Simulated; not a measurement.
## The graphene bilayer (AB) under a gate

The cell holds 4 atoms: 4 C. Cell: a = 2.465 Å, b = 2.465 Å, c = 36.803 Å, α = 90.0°, β = 90.0°, γ = 120.0°. Regions: layer 1: graphene, 2 atoms (2 C); layer 2: graphene, 2 atoms (2 C). Vacuum lies along c.

```xyz
4
Lattice="2.4654 0.0000 0.0000 -1.2327 2.1351 0.0000 0.0000 0.0000 36.8027" Properties=species:S:1:pos:R:3
C     1.2327    0.7117   16.7005
C     0.0000    1.4234   16.7000
C     0.0000    0.0000   20.1027
C     1.2327    0.7117   20.1022
```

```yaml
method: plane-wave DFT, PBE-D3(BJ), built-in PAW (and 1 further level or step)
program: unnamed code
settings_of_one_run: cutoff 420 eV, 114×114×1 k-mesh, Fermi-Dirac occupations, smearing width 0.02585 eV, 2 layers, stack graphene bilayer (AB), gates one, above, added electrons 0, PAW set soft 2, distance from the layer to a gate 4 Å
cost: 10 runs, 15 min in all on 4 threads of Intel Xeon Platinum 8375C at 2.90GHz (Ice Lake), shared host (the runs of this entry)
notes: The program’s warnings: xc potential rough in thin density.
gap_with_uncharged_gates: none
gate_voltage_at_10x1e13_holes_per_cm2: -6.27 V
gate_voltage_at_10x1e13_electrons_per_cm2: +6.14 V
total_capacitance_near_6p5x1e13_holes_per_cm2: 2.66 µF/cm²
```

Putting 10×10¹³ holes per cm² on the layer takes -6.27 V on the gate; how far the Fermi level moves against the bands is taken for single layers without spin and with an even electron count alone. Plates 4 Å apart would give 2.21 µF/cm² in vacuum; the computed total runs from 2.1 to 2.75 µF/cm². A value over that of the plates means that the screening charge has its centre outside the outer atoms; a low density of states works the other way.

[Logs are printed without paths, hosts, clocks, repeated set-up lines and the standing remarks that a program may print on its own settings, such as how far it seeks lower states.]

[Hosts, paths, dates, database ids (printed as entryN), source tags and the programs' standing remarks are cut or masked in the printed files.]

[Maps of the electrostatic potential energy from the program leave out the sawtooth potential of an applied field or a dipole correction, so their vacuum need not be flat; planar profiles and work functions include it.]
